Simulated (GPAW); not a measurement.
# Settings that the conductance of a Cu chain with one bond drawn out by 0.6 Å needs

How do the numerical settings move the conductance of a Cu chain with one bond drawn out by 0.6 Å?

Method: GPAW LCAO, PAW setups; Landauer transmission from Green's functions with principal layers (ASE), zero bias, in GPAW 26.7.0.

### 1. The structure

The cell holds 10 atoms: 10 Cu. Its edges and angles: a = 9.000 Å, b = 9.000 Å, c = 23.600 Å, α = 90.0°, β = 90.0°, γ = 90.0°. Regions: left lead, 5 atoms (5 Cu); right lead, 5 atoms (5 Cu). Vacuum lies along a and b. The structure is stacked along c, and the current runs across the ab planes.

### 2. Base settings

All settings start at ordinary values; they are then varied in turn, with meshes following the cell where its length changes.

run.py reads:

```python
import json
import numpy as np
from ase import Atoms
from ase.transport.calculators import TransportCalculator
from gpaw import GPAW, FermiDirac
from gpaw.lcao.tools import get_lcao_hamiltonian
from scipy.linalg import eigh

# The junction with lead layers at both ends, along the third cell vector
device = Atoms(
    ['Cu', 'Cu', 'Cu', 'Cu', 'Cu', 'Cu', 'Cu', 'Cu', 'Cu', 'Cu'],
    positions=[
        [4.50000, 4.50000, 1.15000],
        [4.50000, 4.50000, 3.45000],
        [4.50000, 4.50000, 5.75000],
        [4.50000, 4.50000, 8.05000],
        [4.50000, 4.50000, 10.35000],
        [4.50000, 4.50000, 13.25000],
        [4.50000, 4.50000, 15.55000],
        [4.50000, 4.50000, 17.85000],
        [4.50000, 4.50000, 20.15000],
        [4.50000, 4.50000, 22.45000]],
    cell=[[9.0, 0.0, 0.0], [0.0, 9.0, 0.0], [0.0, 0.0, 23.6]],
    pbc=True)

# One principal layer of the lead: the first 3 atoms of the device
lead = Atoms(
    ['Cu', 'Cu', 'Cu'],
    positions=[
        [4.50000, 4.50000, 1.15000],
        [4.50000, 4.50000, 3.45000],
        [4.50000, 4.50000, 5.75000]],
    cell=[[9.0, 0.0, 0.0], [0.0, 9.0, 0.0], [0.0, 0.0, 6.9]],
    pbc=True)

settings = dict(mode='lcao', basis='dzp', xc='PBE', h=0.2,
                occupations=FermiDirac(0.1), maxiter=250,
                mixer=dict(beta=0.1, nmaxold=8, weight=100.0),
                convergence=dict(density=0.0001))
energies = np.arange(-3, 3 + 1e-9, 0.075)
eta = 0.0001
n1, n2 = 1, 1
# k and -k transmit alike, so half of the mesh across the current serves
mesh = [(i, j) for i in range(n1) for j in range(n2) if (i, j) <= (-i % n1, -j % n2)]
weights = np.array([1 if (i, j) == (-i % n1, -j % n2) else 2 for i, j in mesh]) / (n1 * n2)

# [... helper functions left out ...]
fermi_lead = ground_state(lead, (1, 1, 16), 'lead.txt')
fermi_device = ground_state(device, (1, 1, 3), 'device.txt')
# [... loop over the mesh left out, but for ...]
        # Shift the lead onto the potential of the device's first layer
        shift = ((H[:, 0, 0] - H0[:, 0, 0]) / S0[0, 0]).real.mean()
# [...]
kT = 8.617333e-5 * 500
bias = [0.1, 0.2, 0.5, 1.0, 1.5, 2.0]
# [... integrals and printing left out ...]
```

Launch:

```console
OMP_NUM_THREADS=1 OPENBLAS_NUM_THREADS=1 python run.py
```

Output:

```text
basis functions: device 150, principal layer 45
Fermi level: lead -3.6828 eV, device -3.6899 eV; lead shifted by -0.0060 eV
largest coupling past the next layer 4.59e-05 eV, largest misfit of the first layer 0.011 eV
  E-E_F (eV)   T (one spin)  [channel counts left out]
    -3.000    1.8071e-01
    -2.925    2.1111e-01
    -2.850    2.4234e-01
    -2.775    2.7450e-01
    -2.700    3.0749e-01
    -2.625    3.4101e-01
    -2.550    3.7461e-01
    -2.475    4.0772e-01
    -2.400    4.3987e-01
    -2.325    4.7051e-01
    -2.250    4.9926e-01
    -2.175    5.2586e-01
    -2.100    5.5018e-01
    -2.025    5.7222e-01
    -1.950    5.9209e-01
    -1.875    6.1000e-01
[...]
2.475    9.6292e-01
     2.550    9.6377e-01
     2.625    9.6454e-01
     2.700    9.6522e-01
     2.775    9.6580e-01
     2.850    9.6628e-01
     2.925    9.6667e-01
     3.000    9.6694e-01
conductance at 500 K: 0.98445 G0 a cell; thermopower 16.89 uV/K
current from the zero-bias T(E) at 0.1 V: 7.7015 uA
current from the zero-bias T(E) at 0.2 V: 15.854 uA
current from the zero-bias T(E) at 0.5 V: 45.706 uA
current from the zero-bias T(E) at 1.0 V: 103.86 uA
current from the zero-bias T(E) at 1.5 V: 156.49 uA
current from the zero-bias T(E) at 2.0 V: 202.66 uA
```

Elapsed: 31 s, on 1 thread of Arm Neoverse V2, shared host; peak memory 0.79 GiB.

This step gave:

```yaml
conductance: 0.9845 G₀
largest_coupling_past_the_next_principal_layer: 4.59e-5 eV
largest_misfit_of_the_first_principal_layer: 0.01105 eV
shift_that_aligns_the_lead: -0.005973 eV
basis_functions_of_the_junction: 150
basis_functions_of_a_principal_layer: 45
transmission_at_the_fermi_level_one_spin: 0.9307
```

One spin. The transmission, zone mean by energy, zero at the Fermi level:

energy (eV), transmission, zone mean and a bar:
```
    -3.00       0.18 
    -2.77       0.27 #
    -2.55       0.37 ###
    -2.40       0.44 ####
    -2.17       0.53 #####
    -1.95       0.59 ######
    -1.73       0.64 #######
    -1.57       0.70 #######
    -1.35       0.84 #########
    -1.12       1.11 #############
    -0.90       1.41 #################
    -0.75       1.60 ####################
    -0.53       1.94 #########################
    -0.30       2.30 ##############################
    -0.07       0.93 ###########
     0.00       0.93 ###########
     0.07       0.93 ###########
     0.30       0.94 ###########
     0.53       0.94 ###########
     0.75       0.95 ###########
     0.90       0.94 ###########
     1.12       0.95 ###########
     1.35       0.95 ###########
     1.57       0.95 ###########
     1.73       0.95 ###########
     1.95       0.96 ###########
     2.17       0.96 ###########
     2.40       0.96 ###########
     2.55       0.96 ###########
     2.77       0.97 ###########
     3.00       0.97 ###########
```

Not self-consistent under bias; the bias window is split evenly. Table of current through one cell, from the zero-bias transmission by bias:

| bias (V) | current through one cell, from the zero-bias transmission (μA) |
| --- | --- |
| 0.100 | 7.70 |
| 0.200 | 15.9 |
| 0.500 | 45.7 |
| 1.000 | 104 |
| 1.500 | 156 |
| 2.000 | 203 |

Couplings past the next layer reach 4.6e-5 eV, small enough to drop; the matrix elements of the cell's first layer differ from the bulk lead's by up to 0.011 eV. That layer keeps its own values in the calculation, and only beyond it is the lead taken as perfect. The Fermi levels of lead and junction count from different zeros of potential, one for each periodic cell; with both set to zero, the small remaining shift is what aligns them. By hand: G = 0.9845 × 77.48 μS = 76.3 μS, a resistance of 13.1 kΩ; at 0.1 V a linear junction would pass 7.63 μA, and the integral over the bias window gives 7.70 μA.

### 3. Lead periods between scatterer and principal layer, 6 atoms: buffer = 0

Lead periods next to the scatterer let its potential die away before the semi-infinite lead is joined.

System of this step: Cu chain with one bond drawn out by 0.6 Å. The cell holds 6 atoms: 6 Cu. Its edges and angles: a = 9.000 Å, b = 9.000 Å, c = 14.400 Å, α = 90.0°, β = 90.0°, γ = 90.0°. Regions: left lead, 3 atoms (3 Cu); right lead, 3 atoms (3 Cu). Vacuum lies along a and b. The structure is stacked along c, and the current runs across the ab planes.

run.py, as its differences from that of step 2:

```diff
@@ -10,3 +10,3 @@
 device = Atoms(
-    ['Cu', 'Cu', 'Cu', 'Cu', 'Cu', 'Cu', 'Cu', 'Cu', 'Cu', 'Cu'],
+    ['Cu', 'Cu', 'Cu', 'Cu', 'Cu', 'Cu'],
     positions=[
@@ -15,10 +15,6 @@
         [4.50000, 4.50000, 5.75000],
-        [4.50000, 4.50000, 8.05000],
-        [4.50000, 4.50000, 10.35000],
-        [4.50000, 4.50000, 13.25000],
-        [4.50000, 4.50000, 15.55000],
-        [4.50000, 4.50000, 17.85000],
-        [4.50000, 4.50000, 20.15000],
-        [4.50000, 4.50000, 22.45000]],
-    cell=[[9.0, 0.0, 0.0], [0.0, 9.0, 0.0], [0.0, 0.0, 23.6]],
+        [4.50000, 4.50000, 8.65000],
+        [4.50000, 4.50000, 10.95000],
+        [4.50000, 4.50000, 13.25000]],
+    cell=[[9.0, 0.0, 0.0], [0.0, 9.0, 0.0], [0.0, 0.0, 14.4]],
     pbc=True)
@@ -48,3 +44,3 @@
 fermi_lead = ground_state(lead, (1, 1, 16), 'lead.txt')
-fermi_device = ground_state(device, (1, 1, 3), 'device.txt')
+fermi_device = ground_state(device, (1, 1, 5), 'device.txt')
 # [... loop over the mesh left out, but for ...]
```

Output:

```text
basis functions: device 90, principal layer 45
Fermi level: lead -3.6828 eV, device -3.6963 eV; lead shifted by -0.0124 eV
largest coupling past the next layer 4.59e-05 eV, largest misfit of the first layer 0.585 eV
  E-E_F (eV)   T (one spin)  [channel counts left out]
    -3.000    1.8265e-01
    -2.925    2.1585e-01
    -2.850    2.4927e-01
    -2.775    2.8263e-01
    -2.700    3.1564e-01
    -2.625    3.4806e-01
    -2.550    3.7966e-01
    -2.475    4.1007e-01
    -2.400    4.3940e-01
    -2.325    4.6736e-01
    -2.250    4.9385e-01
    -2.175    5.1883e-01
    -2.100    5.4226e-01
    -2.025    5.6413e-01
    -1.950    5.8447e-01
    -1.875    6.0332e-01
[...]
2.475    9.6360e-01
     2.550    9.6407e-01
     2.625    9.6447e-01
     2.700    9.6480e-01
     2.775    9.6507e-01
     2.850    9.6527e-01
     2.925    9.6540e-01
     3.000    9.6547e-01
conductance at 500 K: 0.95944 G0 a cell; thermopower 13.1 uV/K
current from the zero-bias T(E) at 0.1 V: 7.4887 uA
current from the zero-bias T(E) at 0.2 V: 15.325 uA
current from the zero-bias T(E) at 0.5 V: 44.106 uA
current from the zero-bias T(E) at 1.0 V: 101.5 uA
current from the zero-bias T(E) at 1.5 V: 153.89 uA
current from the zero-bias T(E) at 2.0 V: 199.95 uA
```

Wall time 17 s (1 thread); peak memory 0.54 GiB.

This step gave:

- conductance: 0.9594 G₀
- largest misfit of the first principal layer: 0.5853 eV
- shift that aligns the lead: -0.01235 eV
- basis functions of the junction: 90
- transmission at the Fermi level (one spin): 0.9212

One spin. Transmission, zone mean against energy, zero at the Fermi level:

| energy (eV) | transmission, zone mean |
| --- | --- |
| -3.00 | 0.183 |
| -2.77 | 0.283 |
| -2.55 | 0.380 |
| -2.40 | 0.439 |
| -2.17 | 0.519 |
| -1.95 | 0.584 |
| -1.73 | 0.640 |
| -1.57 | 0.701 |
| -1.35 | 0.841 |
| -1.12 | 1.11 |
| -0.90 | 1.41 |
| -0.75 | 1.59 |
| -0.53 | 1.90 |
| -0.30 | 2.30 |
| -0.07 | 0.917 |
| 0.00 | 0.921 |
| 0.07 | 0.924 |
| 0.30 | 0.931 |
| 0.53 | 0.935 |
| 0.75 | 0.940 |
| 0.90 | 0.942 |
| 1.12 | 0.946 |
| 1.35 | 0.950 |
| 1.57 | 0.954 |
| 1.73 | 0.956 |
| 1.95 | 0.959 |
| 2.17 | 0.961 |
| 2.40 | 0.963 |
| 2.55 | 0.964 |
| 2.77 | 0.965 |
| 3.00 | 0.965 |

Not self-consistent under bias; the bias window is split evenly. Table of current through one cell, from the zero-bias transmission by bias:

| bias (V) | current through one cell, from the zero-bias transmission (μA) |
| --- | --- |
| 0.100 | 7.49 |
| 0.200 | 15.3 |
| 0.500 | 44.1 |
| 1.000 | 102 |
| 1.500 | 154 |
| 2.000 | 200 |

The conductance, 0.959 G₀, lies 2.5 % below that of the base run. Couplings past the next layer reach 4.6e-5 eV, small enough to drop; the matrix elements of the cell's first layer differ from the bulk lead's by up to 0.59 eV. That layer keeps its own values in the calculation, and only beyond it is the lead taken as perfect.

### 4. Lead periods between scatterer and principal layer, 8 atoms: buffer = 1

System of this step: Cu chain with one bond drawn out by 0.6 Å. The cell holds 8 atoms: 8 Cu. Its edges and angles: a = 9.000 Å, b = 9.000 Å, c = 19.000 Å, α = 90.0°, β = 90.0°, γ = 90.0°. Regions: left lead, 4 atoms (4 Cu); right lead, 4 atoms (4 Cu). Vacuum lies along a and b. The structure is stacked along c, and the current runs across the ab planes.

run.py, as its differences from that of step 3:

```diff
@@ -10,3 +10,3 @@
 device = Atoms(
-    ['Cu', 'Cu', 'Cu', 'Cu', 'Cu', 'Cu'],
+    ['Cu', 'Cu', 'Cu', 'Cu', 'Cu', 'Cu', 'Cu', 'Cu'],
     positions=[
@@ -15,6 +15,8 @@
         [4.50000, 4.50000, 5.75000],
-        [4.50000, 4.50000, 8.65000],
+        [4.50000, 4.50000, 8.05000],
         [4.50000, 4.50000, 10.95000],
-        [4.50000, 4.50000, 13.25000]],
-    cell=[[9.0, 0.0, 0.0], [0.0, 9.0, 0.0], [0.0, 0.0, 14.4]],
+        [4.50000, 4.50000, 13.25000],
+        [4.50000, 4.50000, 15.55000],
+        [4.50000, 4.50000, 17.85000]],
+    cell=[[9.0, 0.0, 0.0], [0.0, 9.0, 0.0], [0.0, 0.0, 19.0]],
     pbc=True)
@@ -44,3 +46,3 @@
 fermi_lead = ground_state(lead, (1, 1, 16), 'lead.txt')
-fermi_device = ground_state(device, (1, 1, 5), 'device.txt')
+fermi_device = ground_state(device, (1, 1, 4), 'device.txt')
 # [... loop over the mesh left out, but for ...]
```

Output:

```text
basis functions: device 120, principal layer 45
Fermi level: lead -3.6828 eV, device -3.7123 eV; lead shifted by 0.0068 eV
largest coupling past the next layer 4.59e-05 eV, largest misfit of the first layer 0.047 eV
  E-E_F (eV)   T (one spin)  [channel counts left out]
    -3.000    1.7388e-01
    -2.925    2.0577e-01
    -2.850    2.3860e-01
    -2.775    2.7207e-01
    -2.700    3.0580e-01
    -2.625    3.3937e-01
    -2.550    3.7235e-01
    -2.475    4.0456e-01
    -2.400    4.3526e-01
    -2.325    4.6451e-01
    -2.250    4.9206e-01
    -2.175    5.1779e-01
    -2.100    5.4168e-01
    -2.025    5.6374e-01
    -1.950    5.8403e-01
    -1.875    6.0266e-01
[...]
2.475    9.6161e-01
     2.550    9.6205e-01
     2.625    9.6245e-01
     2.700    9.6281e-01
     2.775    9.6312e-01
     2.850    9.6338e-01
     2.925    9.6359e-01
     3.000    9.6375e-01
conductance at 500 K: 0.96636 G0 a cell; thermopower 14.43 uV/K
current from the zero-bias T(E) at 0.1 V: 7.5487 uA
current from the zero-bias T(E) at 0.2 V: 15.483 uA
current from the zero-bias T(E) at 0.5 V: 44.829 uA
current from the zero-bias T(E) at 1.0 V: 102.91 uA
current from the zero-bias T(E) at 1.5 V: 155.18 uA
current from the zero-bias T(E) at 2.0 V: 201.08 uA
```

The job ended after 22 s (1 thread; peak memory 0.67 GiB).

This step gave:

```
conductance                                 : 0.9664 G₀
largest misfit of the first principal layer : 0.04709 eV
shift that aligns the lead                  : 0.006753 eV
basis functions of the junction             : 120
transmission at the Fermi level (one spin)  : 0.9233
```

One spin. Transmission, zone mean against energy, zero at the Fermi level:

| energy (eV) | transmission, zone mean |
| --- | --- |
| -3.0000 | 0.174 |
| -2.7750 | 0.272 |
| -2.4750 | 0.405 |
| -2.2500 | 0.492 |
| -2.0250 | 0.564 |
| -1.7250 | 0.637 |
| -1.5000 | 0.733 |
| -1.2750 | 0.907 |
| -0.9750 | 1.30 |
| -0.7500 | 1.58 |
| -0.5250 | 1.90 |
| -0.3000 | 2.35 |
| -0.2250 | 2.03 |
| 0.0000 | 0.923 |
| 0.2250 | 0.932 |
| 0.5250 | 0.939 |
| 0.7500 | 0.942 |
| 0.9750 | 0.946 |
| 1.2750 | 0.950 |
| 1.5000 | 0.953 |
| 1.7250 | 0.955 |
| 2.0250 | 0.958 |
| 2.2500 | 0.960 |
| 2.4750 | 0.962 |
| 2.7750 | 0.963 |
| 3.0000 | 0.964 |

Not self-consistent under bias; the bias window is split evenly. Table of current through one cell, from the zero-bias transmission by bias:

| bias (V) | current through one cell, from the zero-bias transmission (μA) |
| --- | --- |
| 0.100 | 7.55 |
| 0.200 | 15.5 |
| 0.500 | 44.8 |
| 1.000 | 103 |
| 1.500 | 155 |
| 2.000 | 201 |

The conductance, 0.966 G₀, lies 1.8 % below that of the base run. Couplings past the next layer reach 4.6e-5 eV, small enough to drop; the matrix elements of the cell's first layer differ from the bulk lead's by up to 0.047 eV. That layer keeps its own values in the calculation, and only beyond it is the lead taken as perfect.

### 5. Lead periods between scatterer and principal layer, 14 atoms: buffer = 4

System of this step: Cu chain with one bond drawn out by 0.6 Å. The cell holds 14 atoms: 14 Cu. Its edges and angles: a = 9.000 Å, b = 9.000 Å, c = 32.800 Å, α = 90.0°, β = 90.0°, γ = 90.0°. Regions: left lead, 7 atoms (7 Cu); right lead, 7 atoms (7 Cu). Vacuum lies along a and b. The structure is stacked along c, and the current runs across the ab planes.

run.py, as its differences from that of step 4:

```diff
@@ -10,3 +10,3 @@
 device = Atoms(
-    ['Cu', 'Cu', 'Cu', 'Cu', 'Cu', 'Cu', 'Cu', 'Cu'],
+    ['Cu', 'Cu', 'Cu', 'Cu', 'Cu', 'Cu', 'Cu', 'Cu', 'Cu', 'Cu', 'Cu', 'Cu', 'Cu', 'Cu'],
     positions=[
@@ -16,7 +16,13 @@
         [4.50000, 4.50000, 8.05000],
-        [4.50000, 4.50000, 10.95000],
-        [4.50000, 4.50000, 13.25000],
-        [4.50000, 4.50000, 15.55000],
-        [4.50000, 4.50000, 17.85000]],
-    cell=[[9.0, 0.0, 0.0], [0.0, 9.0, 0.0], [0.0, 0.0, 19.0]],
+        [4.50000, 4.50000, 10.35000],
+        [4.50000, 4.50000, 12.65000],
+        [4.50000, 4.50000, 14.95000],
+        [4.50000, 4.50000, 17.85000],
+        [4.50000, 4.50000, 20.15000],
+        [4.50000, 4.50000, 22.45000],
+        [4.50000, 4.50000, 24.75000],
+        [4.50000, 4.50000, 27.05000],
+        [4.50000, 4.50000, 29.35000],
+        [4.50000, 4.50000, 31.65000]],
+    cell=[[9.0, 0.0, 0.0], [0.0, 9.0, 0.0], [0.0, 0.0, 32.8]],
     pbc=True)
@@ -46,3 +52,3 @@
 fermi_lead = ground_state(lead, (1, 1, 16), 'lead.txt')
-fermi_device = ground_state(device, (1, 1, 4), 'device.txt')
+fermi_device = ground_state(device, (1, 1, 3), 'device.txt')
 # [... loop over the mesh left out, but for ...]
```

Output:

```text
basis functions: device 210, principal layer 45
Fermi level: lead -3.6828 eV, device -3.6949 eV; lead shifted by 0.0018 eV
largest coupling past the next layer 4.59e-05 eV, largest misfit of the first layer 0.007 eV
  E-E_F (eV)   T (one spin)  [channel counts left out]
    -3.000    1.7982e-01
    -2.925    2.1134e-01
    -2.850    2.4288e-01
[...]
2.925    9.6398e-01
     3.000    9.6412e-01
conductance at 500 K: 0.97796 G0 a cell; thermopower 14.38 uV/K
current from the zero-bias T(E) at 0.1 V: 7.6382 uA
current from the zero-bias T(E) at 0.2 V: 15.656 uA
current from the zero-bias T(E) at 0.5 V: 44.994 uA
current from the zero-bias T(E) at 1.0 V: 102.96 uA
current from the zero-bias T(E) at 1.5 V: 155.12 uA
current from the zero-bias T(E) at 2.0 V: 201.32 uA
```

Wall time 53 s (1 thread); peak memory 0.98 GiB.

The conductance, 0.978 G₀, lies 0.7 % below that of the base run. Couplings past the next layer reach 4.6e-5 eV, small enough to drop; the matrix elements of the cell's first layer differ from the bulk lead's by up to 0.0066 eV. That layer keeps its own values in the calculation, and only beyond it is the lead taken as perfect.

### 6. Varying the lead periods between scatterer and principal layer, 18 atoms: buffer = 6

System of this step: Cu chain with one bond drawn out by 0.6 Å. The cell holds 18 atoms: 18 Cu. Its edges and angles: a = 9.000 Å, b = 9.000 Å, c = 42.000 Å, α = 90.0°, β = 90.0°, γ = 90.0°. Regions: left lead, 9 atoms (9 Cu); right lead, 9 atoms (9 Cu). Vacuum lies along a and b. The structure is stacked along c, and the current runs across the ab planes.

run.py, as its differences from that of step 5:

```diff
@@ -10,3 +10,3 @@
 device = Atoms(
-    ['Cu', 'Cu', 'Cu', 'Cu', 'Cu', 'Cu', 'Cu', 'Cu', 'Cu', 'Cu', 'Cu', 'Cu', 'Cu', 'Cu'],
+    ['Cu', 'Cu', 'Cu', 'Cu', 'Cu', 'Cu', 'Cu', 'Cu', 'Cu', 'Cu', 'Cu', 'Cu', 'Cu', 'Cu', 'Cu', 'Cu', 'Cu', 'Cu'],
     positions=[
@@ -19,4 +19,4 @@
         [4.50000, 4.50000, 14.95000],
-        [4.50000, 4.50000, 17.85000],
-        [4.50000, 4.50000, 20.15000],
+        [4.50000, 4.50000, 17.25000],
+        [4.50000, 4.50000, 19.55000],
         [4.50000, 4.50000, 22.45000],
@@ -25,4 +25,8 @@
         [4.50000, 4.50000, 29.35000],
-        [4.50000, 4.50000, 31.65000]],
-    cell=[[9.0, 0.0, 0.0], [0.0, 9.0, 0.0], [0.0, 0.0, 32.8]],
+        [4.50000, 4.50000, 31.65000],
+        [4.50000, 4.50000, 33.95000],
+        [4.50000, 4.50000, 36.25000],
+        [4.50000, 4.50000, 38.55000],
+        [4.50000, 4.50000, 40.85000]],
+    cell=[[9.0, 0.0, 0.0], [0.0, 9.0, 0.0], [0.0, 0.0, 42.0]],
     pbc=True)
@@ -52,3 +56,3 @@
 fermi_lead = ground_state(lead, (1, 1, 16), 'lead.txt')
-fermi_device = ground_state(device, (1, 1, 3), 'device.txt')
+fermi_device = ground_state(device, (1, 1, 2), 'device.txt')
 # [... loop over the mesh left out, but for ...]
```

Output:

```text
basis functions: device 270, principal layer 45
Fermi level: lead -3.6828 eV, device -3.6921 eV; lead shifted by 0.0005 eV
largest coupling past the next layer 4.59e-05 eV, largest misfit of the first layer 0.003 eV
  E-E_F (eV)   T (one spin)  [channel counts left out]
    -3.000    1.7946e-01
    -2.925    2.1166e-01
    -2.850    2.4395e-01
[...]
2.925    9.6490e-01
     3.000    9.6498e-01
conductance at 500 K: 0.97702 G0 a cell; thermopower 14.78 uV/K
current from the zero-bias T(E) at 0.1 V: 7.6326 uA
current from the zero-bias T(E) at 0.2 V: 15.654 uA
current from the zero-bias T(E) at 0.5 V: 44.974 uA
current from the zero-bias T(E) at 1.0 V: 102.75 uA
current from the zero-bias T(E) at 1.5 V: 154.92 uA
current from the zero-bias T(E) at 2.0 V: 201.04 uA
```

It took 74 s on 1 thread; peak memory 1.2 GiB.

The conductance, 0.977 G₀, lies 0.8 % below that of the base run. Couplings past the next layer reach 4.6e-5 eV, small enough to drop; the matrix elements of the cell's first layer differ from the bulk lead's by up to 0.0029 eV. That layer keeps its own values in the calculation, and only beyond it is the lead taken as perfect.

### 7. Convergence in the lead periods between scatterer and principal layer

The runs and the base run on one axis.

This step: convergence of the conductance (GPAW 26.7.0).

The conductance by lead periods between scatterer and principal layer:

| lead periods between scatterer and principal layer | conductance (G₀) |
| --- | --- |
| 0.00 | 0.959 |
| 1.00 | 0.966 |
| 2.00 | 0.984 |
| 4.00 | 0.978 |
| 6.00 | 0.977 |

[end of part 1 of 3]

[Logs are printed without paths, hosts, clocks, repeated set-up lines and the standing remarks that a program may print on its own settings, such as how far it seeks lower states.]

[Hosts, paths, dates, database ids (printed as entryN), source tags and the programs' standing remarks are cut or masked in the printed files.]
